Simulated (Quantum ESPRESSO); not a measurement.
**Nb (Im-3m): from the cell to the phonon bands**

How does Nb (Im-3m) vibrate, and is this structure a minimum?

Main program and level: Quantum ESPRESSO 7.5; DFT PBE, scalar-relativistic, plane waves, PseudoDojo norm-conserving pseudopotentials.

The database entry behind the starting cell differs from later determinations by our own check (about 0.8 % long, hydrogen-cycled sample), so it need not match the best structure at ambient conditions.

### 1. Set-up

The structure is cubic, space group Im-3m (No. 229). Conventional cell: a = 3.328 Å, b = 3.328 Å, c = 3.328 Å, α = 90.00°, β = 90.00°, γ = 90.00°. Nearest to Nb lie 8 Nb at 2.88 Å.

As a file:

```cif
data_structure
_symmetry_space_group_name_H-M 'P 1'
_symmetry_Int_Tables_number 1
_cell_length_a 2.8820
_cell_length_b 2.8820
_cell_length_c 2.8820
_cell_angle_alpha 109.471
_cell_angle_beta 109.471
_cell_angle_gamma 109.471
_cell_volume 18.43
loop_
_atom_site_label
_atom_site_type_symbol
_atom_site_fract_x
_atom_site_fract_y
_atom_site_fract_z
_atom_site_occupancy
Nb1 Nb 0.00000 0.00000 0.00000 1
```

### 2. A probe with smearing

A cheap run with smearing and empty bands tells whether the crystal has a gap, which decides between fixed occupations and smearing later on.

probe.in reads:

```
&control
   calculation = 'scf'
   prefix = 'x'
   outdir = './tmp'
   pseudo_dir = './pseudo'
   tprnfor = .true.
   tstress = .true.
   verbosity = 'high'
/
&system
   ibrav = 0
   nat = 1
   ntyp = 1
   ecutwfc = 82.0
   occupations = 'smearing'
   smearing = 'gaussian'
   degauss = 0.01
/
&electrons
   conv_thr = 1.0d-07
   mixing_beta = 0.7
   electron_maxstep = 100
/
ATOMIC_SPECIES
 Nb     92.9064  Nb.upf
CELL_PARAMETERS angstrom
    -1.663950000    1.663950000    1.663950000
     1.663950000   -1.663950000    1.663950000
     1.663950000    1.663950000   -1.663950000
ATOMIC_POSITIONS crystal
 Nb     0.000000000   0.000000000   0.000000000
K_POINTS automatic
 8 8 8 0 0 0
```

The run is started by

```sh
> OMP_NUM_THREADS=1 mpirun -n 4 pw.x -nk 4 -in probe.in > probe.out
```

The program printed:

```text
[banners, grids, parts of the stress and lines that vanish by symmetry left out]
Program PWSCF v.7.5
     Message from routine setup:
     using ibrav=0 with symmetry is DISCOURAGED, use correct ibrav instead
[...]
kinetic-energy cutoff     =      82.0000  Ry
     charge density cutoff     =     328.0000  Ry
     scf convergence threshold =      1.0E-07
[...]
Exchange-correlation= PBE
                           (   1   4   3   4   0   0   0)
[...]
48 Sym. Ops., with inversion, found
[...]
(     0          1          0      )
                  (     0          0          1      )
[...]
(  0.0000000  1.0000000 -0.0000000 )
                  ( -0.0000000 -0.0000000  1.0000000 )
[...]
(     1          0          0      )
                  (    -1         -1         -1      )
[...]
(  1.0000000 -0.0000000  0.0000000 )
                  ( -0.0000000 -1.0000000 -0.0000000 )
[...]
(    -1          0          0      )
                  (     0          0         -1      )
[...]
( -1.0000000 -0.0000000  0.0000000 )
                  (  0.0000000  1.0000000 -0.0000000 )
[...]
number of k points=    29  Gaussian smearing, width (Ry)=  0.0100
[...]
End of self-consistent calculation
[...]
the Fermi energy is    17.3999 ev
!    total energy              =    -124.57370532 Ry
[...]
convergence has been achieved in   6 iterations
[...]
atom    1 type  1   force =     0.00000000    0.00000000    0.00000000
[...]
Total force =     0.000000     Total SCF correction =     0.000000
[...]
total   stress  (Ry/bohr**3)                   (kbar)     P=      -21.20
[...]
XML data file, charge density, pseudopotentials, collected wavefunctions

   JOB DONE.
```

The job ended after 1.6 s (4 MPI ranks of Arm Neoverse V2, shared host; 6.2 s of CPU time).

Read from the output:

```
volume per atom   : 18.43 Å³
pressure          : -2.12 GPa
gap on the k-mesh : 0 eV
```

No gap opens on this mesh, so smearing is kept; the start stands at -2.1 GPa.

### 3. Relaxing the cell and atoms

The relaxation runs at a cutoff a fifth above that of the response, since stress converges more slowly with the basis than frequencies do. Forces and stress are brought to rest with tight thresholds.

relax.in reads:

```
&control
   calculation = 'vc-relax'
   prefix = 'x'
   outdir = './tmp'
   pseudo_dir = './pseudo'
   tprnfor = .true.
   tstress = .true.
   forc_conv_thr = 2.0d-05
   etot_conv_thr = 1.0d-07
   nstep = 40
/
&system
   ibrav = 0
   nat = 1
   ntyp = 1
   ecutwfc = 98
   occupations = 'smearing'
   smearing = 'mv'
   degauss = 0.02
/
&electrons
   conv_thr = 1.0d-11
   mixing_beta = 0.7
   electron_maxstep = 100
/
&ions
/
&cell
   press_conv_thr = 0.2
/
ATOMIC_SPECIES
 Nb     92.9064  Nb.upf
CELL_PARAMETERS angstrom
    -1.663950000    1.663950000    1.663950000
     1.663950000   -1.663950000    1.663950000
     1.663950000    1.663950000   -1.663950000
ATOMIC_POSITIONS crystal
 Nb     0.000000000   0.000000000   0.000000000
K_POINTS automatic
 16 16 16 0 0 0
```

The run is started by

```sh
> OMP_NUM_THREADS=1 mpirun -n 4 pw.x -nk 4 -in relax.in > relax.out
```

The program printed:

```text
[banners, grids, parts of the stress and lines that vanish by symmetry left out]
[banner, memory and clock lines left out]
Program PWSCF v.7.5

[...]
kinetic-energy cutoff     =      98.0000  Ry
     charge density cutoff     =     392.0000  Ry
     scf convergence threshold =      1.0E-11
[...]
energy convergence thresh.=      1.0E-07
     force convergence thresh. =      2.0E-05
     press convergence thresh. =      2.0E-01
     Exchange-correlation= PBE
                           (   1   4   3   4   0   0   0)
[...]
48 Sym. Ops., with inversion, found
[...]
number of k points=   145  Marzari-Vanderbilt smearing, width (Ry)=  0.0200
[...]
End of self-consistent calculation
[...]
the Fermi energy is    17.5247 ev
!    total energy              =    -124.57108756 Ry
[...]
convergence has been achieved in   9 iterations
[...]
atom    1 type  1   force =     0.00000000    0.00000000    0.00000000
     Total force =     0.000000     Total SCF correction =     0.000000
[...]
total   stress  (Ry/bohr**3)                   (kbar)     P=      -25.55
[...]
number of bfgs steps    =   0
[...]
CELL_PARAMETERS (angstrom)
[...]
ATOMIC_POSITIONS (crystal)
Nb               0.0000000000        0.0000000000        0.0000000000
[...]
New effective cutoffs (rho, wfc):  394.72   98.85
[...]
End of self-consistent calculation
[...]
the Fermi energy is    17.7911 ev
!    total energy              =    -124.57125074 Ry
[...]
convergence has been achieved in   6 iterations
[...]
atom    1 type  1   force =     0.00000000    0.00000000    0.00000000
     Total force =     0.000000     Total SCF correction =     0.000000
[...]
total   stress  (Ry/bohr**3)                   (kbar)     P=       -3.99
[...]
number of bfgs steps    =   1
[...]
CELL_PARAMETERS (angstrom)
[...]
ATOMIC_POSITIONS (crystal)
Nb               0.0000000000        0.0000000000        0.0000000000
[...]
New effective cutoffs (rho, wfc):  395.35   99.01
[...]
End of self-consistent calculation
[...]
the Fermi energy is    17.8402 ev
!    total energy              =    -124.57125460 Ry
[...]
convergence has been achieved in   7 iterations
[...]
atom    1 type  1   force =     0.00000000    0.00000000    0.00000000
     Total force =     0.000000     Total SCF correction =     0.000000
[...]
total   stress  (Ry/bohr**3)                   (kbar)     P=        0.11
[...]
number of bfgs steps    =   2
[...]
small trust_radius: resetting bfgs history
[...]
CELL_PARAMETERS (angstrom)
[...]
ATOMIC_POSITIONS (crystal)
Nb               0.0000000000        0.0000000000        0.0000000000
[...]
New effective cutoffs (rho, wfc):  395.33   99.01
[...]
End of self-consistent calculation
[...]
the Fermi energy is    17.8391 ev
!    total energy              =    -124.57125460 Ry
[...]
convergence has been achieved in   4 iterations
[...]
atom    1 type  1   force =     0.00000000    0.00000000    0.00000000
     Total force =     0.000000     Total SCF correction =     0.000000
[...]
total   stress  (Ry/bohr**3)                   (kbar)     P=        0.01
[...]
bfgs converged in   4 scf cycles and   3 bfgs steps
[...]
End of BFGS Geometry Optimization
     Final enthalpy           =    -124.5712546030 Ry
     File ./tmp/x.bfgs deleted, as requested
[...]
CELL_PARAMETERS (angstrom)
[...]
ATOMIC_POSITIONS (crystal)
Nb               0.0000000000        0.0000000000        0.0000000000
[...]
Final scf calculation at the relaxed structure.
[...]
kinetic-energy cutoff     =      98.0000  Ry
     charge density cutoff     =     392.0000  Ry
     scf convergence threshold =      1.0E-13
[...]
press convergence thresh. =      2.0E-01
     Exchange-correlation= PBE
                           (   1   4   3   4   0   0   0)
[...]
48 Sym. Ops., with inversion, found
[...]
number of k points=   145  Marzari-Vanderbilt smearing, width (Ry)=  0.0200
[...]
c_bands:  1 eigenvalues not converged
     c_bands:  1 eigenvalues not converged
     c_bands:  1 eigenvalues not converged
[...]
End of self-consistent calculation
[...]
the Fermi energy is    17.8391 ev
!    total energy              =    -124.57125255 Ry
[...]
convergence has been achieved in   9 iterations
[...]
atom    1 type  1   force =     0.00000000    0.00000000    0.00000000
     Total force =     0.000000     Total SCF correction =     0.000000
[...]
total   stress  (Ry/bohr**3)                   (kbar)     P=        0.02
[...]
XML data file, charge density, pseudopotentials, collected wavefunctions
```

Elapsed: 43 s, on 4 MPI ranks.

Relaxation path:

| step | energy less that of the first step (eV) | largest force (eV/Å) | pressure (GPa) | volume (Å³) |
| --- | --- | --- | --- | --- |
| 1 | 0.0000 | 0.0000 | -2.56 | 18.43 |
| 2 | -0.0022 | 0.0000 | -0.40 | 18.19 |
| 3 | -0.0023 | 0.0000 | 0.01 | 18.15 |
| 4 | -0.0023 | 0.0000 | 0.00 | 18.15 |
| 5 | -0.0022 | 0.0000 | 0.00 | 18.15 |

| conventional cell, symmetrised | before | after | change |
| --- | --- | --- | --- |
| a (Å) | 3.328 | 3.311 | -0.5 % |
| b (Å) | 3.328 | 3.311 | -0.5 % |
| c (Å) | 3.328 | 3.311 | -0.5 % |
| volume (Å³/atom) | 18.43 | 18.15 | -1.5 % |

Final coordinates:

```
CELL_PARAMETERS angstrom
-1.65543 1.65543 1.65543
1.65543 -1.65543 1.65543
1.65543 1.65543 -1.65543
ATOMIC_POSITIONS crystal
Nb 0.00000 0.00000 0.00000
```

The last row of the table of steps is pw.x's closing run on a basis chosen anew for the final cell, so its energy can jump.

Read from the output:

```yaml
volume_per_atom: 18.15 Å³
pressure: 0.002 GPa
```

The volume changes by -1.5 % from the cell with which this run began.

### 4. Self-consistent run for the response

Perturbation theory inherits every error of the wavefunctions, so the threshold is set near the limit of the arithmetic. Smearing stays on, as the first look found no gap above 0.3 eV.

scf.in reads:

```
&control
   calculation = 'scf'
   prefix = 'x'
   outdir = './tmp'
   pseudo_dir = './pseudo'
   tprnfor = .true.
   tstress = .true.
/
&system
   ibrav = 0
   nat = 1
   ntyp = 1
   ecutwfc = 82.0
   occupations = 'smearing'
   smearing = 'mv'
   degauss = 0.02
/
&electrons
   conv_thr = 1.0d-12
   mixing_beta = 0.7
   electron_maxstep = 100
/
ATOMIC_SPECIES
 Nb     92.9064  Nb.upf
CELL_PARAMETERS angstrom
    -1.655432415    1.655432415    1.655432415
     1.655432415   -1.655432415    1.655432415
     1.655432415    1.655432415   -1.655432415
ATOMIC_POSITIONS crystal
 Nb     0.000000000   0.000000000   0.000000000
K_POINTS automatic
 16 16 16 0 0 0
```

The run is started by

```sh
> OMP_NUM_THREADS=1 mpirun -n 4 pw.x -nk 4 -in scf.in > scf.out
```

The program printed:

```text
[banners, grids, parts of the stress and lines that vanish by symmetry left out]
[banner, memory and clock lines left out]
Program PWSCF v.7.5

[...]
kinetic-energy cutoff     =      82.0000  Ry
     charge density cutoff     =     328.0000  Ry
     scf convergence threshold =      1.0E-12
[...]
Exchange-correlation= PBE
                           (   1   4   3   4   0   0   0)
[...]
48 Sym. Ops., with inversion, found
[...]
number of k points=   145  Marzari-Vanderbilt smearing, width (Ry)=  0.0200
[...]
End of self-consistent calculation
[...]
the Fermi energy is    17.8391 ev
!    total energy              =    -124.57122699 Ry
[...]
convergence has been achieved in   9 iterations
[...]
atom    1 type  1   force =     0.00000000    0.00000000    0.00000000
     Total force =     0.000000     Total SCF correction =     0.000000
[...]
total   stress  (Ry/bohr**3)                   (kbar)     P=       -0.34
[...]
XML data file, charge density, pseudopotentials, collected wavefunctions
```

Elapsed: 6.5 s, on 4 MPI ranks.

Read from the output:

```
pressure : -0.034 GPa
```

The cell stands at -0.034 GPa, close enough for phonons.

### 5. Levels on a dense mesh

The coupling is a sum over pairs of states at the Fermi level and needs a much denser mesh than the density does.

scf_fit.in, as its differences from scf.in of step 4:

```diff
@@ -16,5 +16,6 @@
    degauss = 0.02
+   la2F = .true.
 /
 &electrons
-   conv_thr = 1.0d-12
+   conv_thr = 1.0d-10
    mixing_beta = 0.7
@@ -31,2 +32,2 @@
 K_POINTS automatic
- 16 16 16 0 0 0
+ 48 48 48 0 0 0
```

The run is started by

```sh
> OMP_NUM_THREADS=1 mpirun -n 4 pw.x -nk 4 -in scf_fit.in > scf_fit.out
```

The program printed:

```text
[banners, grids, parts of the stress and lines that vanish by symmetry left out]
[banner, memory and clock lines left out]
Program PWSCF v.7.5

[...]
kinetic-energy cutoff     =      82.0000  Ry
     charge density cutoff     =     328.0000  Ry
     scf convergence threshold =      1.0E-10
[...]
Exchange-correlation= PBE
                           (   1   4   3   4   0   0   0)
[...]
48 Sym. Ops., with inversion, found
[...]
number of k points=  2769  Marzari-Vanderbilt smearing, width (Ry)=  0.0200
[...]
End of self-consistent calculation
[...]
the Fermi energy is    17.8403 ev
!    total energy              =    -124.57118420 Ry
[...]
convergence has been achieved in   8 iterations
[...]
atom    1 type  1   force =     0.00000000    0.00000000    0.00000000
     Total force =     0.000000     Total SCF correction =     0.000000
[...]
total   stress  (Ry/bohr**3)                   (kbar)     P=        0.55
[...]
XML data file, charge density, pseudopotentials, collected wavefunctions
```

Elapsed: 89 s, on 4 MPI ranks; 6 min of CPU time.

Numbers from this step:

* pressure: 0.05500 GPa

### 6. Ground state

The run on the dense mesh left its levels for the electron-phonon sums; ph.x needs the ground state on the coarse mesh, so pw.x runs once more in the same folder.

scf.in is that of step 4.

The run is started by

```sh
> OMP_NUM_THREADS=1 mpirun -n 4 pw.x -nk 4 -in scf.in > scf.out
```

The program printed:

```text
[banners, grids, parts of the stress and lines that vanish by symmetry left out]
[banner, memory and clock lines left out]
Program PWSCF v.7.5

[...]
kinetic-energy cutoff     =      82.0000  Ry
     charge density cutoff     =     328.0000  Ry
     scf convergence threshold =      1.0E-12
[...]
Exchange-correlation= PBE
                           (   1   4   3   4   0   0   0)
[...]
48 Sym. Ops., with inversion, found
[...]
number of k points=   145  Marzari-Vanderbilt smearing, width (Ry)=  0.0200
[...]
End of self-consistent calculation
[...]
the Fermi energy is    17.8391 ev
!    total energy              =    -124.57122699 Ry
[...]
convergence has been achieved in   9 iterations
[...]
atom    1 type  1   force =     0.00000000    0.00000000    0.00000000
     Total force =     0.000000     Total SCF correction =     0.000000
[...]
total   stress  (Ry/bohr**3)                   (kbar)     P=       -0.34
[...]
XML data file, charge density, pseudopotentials, collected wavefunctions
```

The job ended after 6.3 s (4 MPI ranks; 25 s of CPU time).

Numbers from this step:

- pressure: -0.034 GPa

[end of part 1 of 3]

[Host names and launcher messages were left out of these logs when they were recorded.]

[Logs are printed without paths, hosts, clocks, repeated set-up lines and the standing remarks that a program may print on its own settings, such as how far it seeks lower states.]

[Hosts, paths, dates, database ids (printed as entryN), source tags and the programs' standing remarks are cut or masked in the printed files.]
